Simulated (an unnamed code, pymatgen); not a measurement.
# Indexing a powder pattern

The list is the powder pattern of one crystalline phase, taken with Cu Kα1 X-rays, λ = 1.54056 Å. Its formula is KCd2P3Pb2.

The pattern is calculated, not measured: kinematic powder X-ray diffraction, neutral independent atoms without anomalous dispersion, Lorentz-polarisation factor of an unpolarised beam without monochromator (pymatgen; isotropic B of 0.26 Å² (Pb), 0.28 Å² (Cd), 0.46 Å² (K) and 0.45 Å² (P)). In this Laue class inequivalent planes fall at the same angle; a line is named by one strong member, which may differ between radiations. Listed are lines of intensity 0.1 or more between 5° and 60°, the first 20.

| 2θ (°) | I |
| --- | --- |
| 6.472 | 72.0 |
| 12.965 | 0.8 |
| 19.501 | 1.6 |
| 23.279 | 1.5 |
| 23.585 | 21.8 |
| 24.774 | 1.7 |
| 25.631 | 100.0 |
| 26.100 | 6.0 |
| 27.798 | 11.4 |
| 29.076 | 3.2 |
| 31.953 | 78.9 |
| 32.790 | 22.9 |
| 36.906 | 6.1 |
| 38.694 | 0.7 |
| 40.721 | 47.5 |
| 41.277 | 7.0 |
| 42.438 | 0.5 |
| 42.912 | 0.2 |
| 44.386 | 8.0 |
| 45.530 | 0.7 |

Q: What are the crystal system, the lattice parameters and the possible space groups?

A cell with hexagonal axes accounts for every line: 1/d² = 4(h² + hk + k²)/(3a²) + l²/c². Least squares over the listed lines gives 4/(3a²) = 0.068007 and 1/c² = 0.000597 Å⁻².

| 2θ (°) | 1/d² obs | hkl | 1/d² calc |
| --- | --- | --- | --- |
| 6.472 | 0.00537 | 003 | 0.00537 |
| 12.965 | 0.02148 | 006 | 0.02148 |
| 19.501 | 0.04834 | 009 | 0.04834 |
| 23.279 | 0.06860 | 101 | 0.06860 |
| 23.585 | 0.07039 | 012 | 0.07039 |
| 24.774 | 0.07756 | 104 | 0.07755 |
| 25.631 | 0.08292 | 015 | 0.08293 |
| 26.100 | 0.08593 | 0 0 12 | 0.08593 |
| 27.798 | 0.09725 | 107 | 0.09725 |
| 29.076 | 0.10620 | 018 | 0.10620 |
| 31.953 | 0.12768 | 1 0 10 | 0.12768 |
| 32.790 | 0.13427 | 0 0 15 | 0.13427 |
| 36.906 | 0.16886 | 1 0 13 | 0.16886 |
| 38.694 | 0.18498 | 0 1 14 | 0.18497 |
| 40.721 | 0.20402 | 110 | 0.20402 |
| 41.277 | 0.20939 | 113 | 0.20939 |
| 42.438 | 0.22078 | 1 0 16 | 0.22078 |
| 42.912 | 0.22551 | 116 | 0.22550 |
| 44.386 | 0.24047 | 0 1 17 | 0.24047 |
| 45.530 | 0.25236 | 119 | 0.25236 |

Cell: a = 4.4279 Å, c = 40.9352 Å; volume 695.1 Å³.

All indices obey -h+k+l=3n, so the lattice is rhombohedrally centred (R). The space group sets no further condition on zones or rows. Absences alone leave R3, R-3, R32, R3m and R-3m; intensities must choose among them.

In the model, 3 formula units of KCd2P3Pb2 fill the cell, 29.0 Å³ a site, density 5.53 g/cm³.

The structure behind the pattern is KCd2P3Pb2 in R-3m (no. 166):

```csv
site,atom,x,y,z
6c,Pb,0,0,0.7017
6c,Cd,0,0,0.8983
3b,K,2/3,1/3,5/6
3a,P,0,0,0
6c,P,0,0,0.7753
```

A made-up structure: cell and coordinates come from a PBE relaxation of a made-up starting structure.

Run times and hardware (KCd2P3Pb2), all on 4 threads of Arm Neoverse V2, shared host:

| program | run | level | atoms | k-mesh | cutoff | wall time |
| --- | --- | --- | --- | --- | --- | --- |
| pymatgen | X-ray powder pattern | – | – | – | – | 1.1 s |
| unnamed code | cell relaxation | PBE | 8 | 7×7×7 | 420 eV | 47 s |

[Logs are printed without paths, hosts, clocks, repeated set-up lines and the standing remarks that a program may print on its own settings, such as how far it seeks lower states.]

[A formula made up here can match a known compound.]
